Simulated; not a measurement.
# Calculated records

### ZnPb: relaxing a made-up structure

It takes space group P4/mmm (No. 123, tetragonal). The conventional cell has a = 3.531 Å, b = 3.531 Å, c = 3.948 Å, α = 90.00°, β = 90.00°, γ = 90.00°. Nearest to Pb lie 8 Zn at 3.18 Å and 4 Pb at 3.53 Å. Nearest to Zn lie 8 Pb at 3.18 Å. Farther neighbours are not listed.

```yaml
method: DFT, PBE, plane-wave PAW, files of the set soft_1, scalar-relativistic, no spin, cell and ions relaxed at zero pressure; PAW set soft_1 (and 1 further level or step)
program: unnamed code
settings_of_one_run: cutoff 420 eV, 8×8×6 k-mesh, Fermi-Dirac occupations, smearing width 0.05 eV, PAW set soft 1
cost: 2 runs, 7.6 s in all on 4 threads of Intel Xeon Platinum 8488C (Sapphire Rapids), shared host (the runs of this entry)
notes: Bands cross the Fermi level, so it is a metal or semimetal at this level. Spin-orbit coupling is left out, which can matter for elements this heavy.
space_group_relaxed: P4/mmm
conventional_cell: a = 3.531, b = 3.531, c = 3.948 Å; α = 90.0°, β = 90.0°, γ = 90.0°
volume_per_atom: 24.61 Å³ (guess 26.25)
```

ZnPb relaxes to P4/mmm with a = 3.531, b = 3.531 and c = 3.948 Å. The guessed volume was 7 % too large.

### Al2Si2Pb: relaxing a made-up structure

The structure is trigonal, space group P-3m1 (No. 164). The conventional cell has a = 4.100 Å, b = 4.100 Å, c = 7.262 Å, α = 90.00°, β = 90.00°, γ = 120.00°. Pb has 6 Si at 3.03 Å nearest. Nearest to Si lie 4 Al at 2.52 to 2.61 Å and 3 Pb at 3.03 Å. Al has 4 Si at 2.52 to 2.61 Å nearest. Farther neighbours are not listed.

```yaml
method: DFT, PBEsol, plane-wave PAW, files of the set soft_1, scalar-relativistic, no spin, cell and ions relaxed at zero pressure; PAW set soft_1 (and 1 further level or step)
program: unnamed code
settings_of_one_run: cutoff 420 eV, 8×8×4 k-mesh, Fermi-Dirac occupations, smearing width 0.05 eV, PAW set soft 1
cost: 2 runs, 8.4 s in all on 4 threads of Intel Xeon Platinum 8488C (Sapphire Rapids), shared host (the runs of this entry)
notes: Bands cross the Fermi level, so it is a metal or semimetal at this level. Spin-orbit coupling is left out, which can matter for elements this heavy.
space_group_relaxed: P-3m1
conventional_cell: a = 4.100, b = 4.100, c = 7.262 Å; α = 90.0°, β = 90.0°, γ = 120.0°
volume_per_atom: 21.14 Å³ (guess 19.74)
```

Al2Si2Pb relaxes to P-3m1 with a = 4.100, b = 4.100 and c = 7.262 Å. The guessed volume was 7 % too small.

[Logs are printed without paths, hosts, clocks, repeated set-up lines and the standing remarks that a program may print on its own settings, such as how far it seeks lower states.]

[Hosts, paths, dates, database ids (printed as entryN), source tags and the programs' standing remarks are cut or masked in the printed files.]
